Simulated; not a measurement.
**Lattice dynamics of V2CF2 monolayer**

The cell holds 5 atoms: 1 C, 2 V and 2 F. Its edges and angles: a = 2.919 Å, b = 2.919 Å, c = 33.200 Å, α = 90.0°, β = 90.0°, γ = 120.0°. Vacuum lies along c.

```
method                                                  : DFT LDA, scalar-relativistic, plane waves, PAW
program                                                 : unnamed code
settings of one run                                     : cutoff 420 eV, 20×20×1 k-mesh, 4×4×1 q-mesh, Methfessel-Paxton occupations, smearing width 0.15 eV
cost                                                    : 5 runs, 20 min in all on 8 threads of Arm Neoverse V1, shared host (the runs of this entry)
notes                                                   : This run has no spin polarisation, although V can carry a moment. Values taken over the cell’s volume include its vacuum. The program’s warnings: symmetry narrowed by fft grid. With no gap, or one that is small against the smearing, the frequencies hang on the k mesh and the smearing, most of all near Kohn anomalies. The phonon runs are without spin polarisation, although V often carries a moment. In a sheet or slab the interpolated bending branch near Γ is rough, since the rotational sum rule isn’t imposed. The starting cell was built on a prototype and not taken from a measurement. [rest of the remark cut]
space group after relaxation (within 0.01 Å)            : P-3m1
area per atom                                           : 1.48 Å²
electronic character                                    : no gap on this mesh
highest optical mode at the zone centre (no LO-TO term) : 816 cm⁻¹
lowest optical zone-centre mode                         : 219 cm⁻¹
lowest mode on the q mesh (acoustic modes at Γ apart)   : 67.8 cm⁻¹
highest frequency on the path or at a solved wavevector : 828 cm⁻¹
zero-point energy per atom                              : 68.4 meV
heat capacity at 300 K                                  : 19.0 J/(mol atoms K)
vibrational entropy at 300 K                            : 19.1 J/(mol atoms K)
imaginary modes on the 4×4×1 q mesh                     : none
```

The structure is a minimum as far as tested: no mode is imaginary at the 4 irreducible wavevectors of the 4×4×1 mesh, and the softest away from the acoustic zeros lies at 68 cm⁻¹. The optical modes at Γ span 219 to 816 cm⁻¹.

[Logs are printed without paths, hosts, clocks, repeated set-up lines and the standing remarks that a program may print on its own settings, such as how far it seeks lower states.]

[Hosts, paths, dates, database ids (printed as entryN), source tags and the programs' standing remarks are cut or masked in the printed files.]
